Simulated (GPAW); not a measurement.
Some values are withheld and marked by numbers in brackets.

### Screening of a field by arsenene monolayer

The cell holds 2 atoms: 2 As. Cell: a = 3.608 Å, b = 3.608 Å, c = 19.395 Å, α = 90.0°, β = 90.0°, γ = 120.0°. Vacuum lies along c.

```
method                                                                           : GPAW, PAW setups; slab in vacuum (and 2 further levels or steps)
program                                                                          : GPAW 26.7.0
settings of one run                                                              : mode pw, cutoff 400 eV, PBE, k mesh (9, 9), fermi-dirac smearing, smearing width 0.05 eV, nbands 160, dipole on, probe 6.8 Å, vac 9 Å
cost                                                                             : 9 runs, 3.6 min in all on 1 thread of Arm Neoverse V1, shared host (the runs of this entry)
notes                                                                            : The layer’s cell and atoms come from the relaxation; spin-orbit coupling and temperature are left out.
work function, both faces (Fermi level placed in the gap by the smearing)        : 4.59 eV
ionisation energy from the upper face (highest filled level on the mesh)         : 5.37 eV
electron affinity from the upper face (lowest empty Kohn-Sham level on the mesh) : 3.75 eV
dipole along the normal                                                          : 2.2e-5 e Å, near the numerical noise
induced dipole per field                                                         : [1]
out-of-plane polarisability per area, α/(ε0 A)                                   : 4.01 Å
```

Q: Give the missing entries.

[1] induced dipole per field (arsenene monolayer): 0.250 e Å per V/Å. The field induces 0.250 e Å per V/Å, a polarisable thickness α/(ε0 A) of 4.01 Å beside 1.40 Å between the outermost nuclei. A perfect conductor would give the distance between its two image planes; a dielectric of thickness t gives t(1 - 1/ε).

[Logs are printed without paths, hosts, clocks, repeated set-up lines and the standing remarks that a program may print on its own settings, such as how far it seeks lower states.]

[Hosts, paths, dates, database ids (printed as entryN), source tags and the programs' standing remarks are cut or masked in the printed files.]
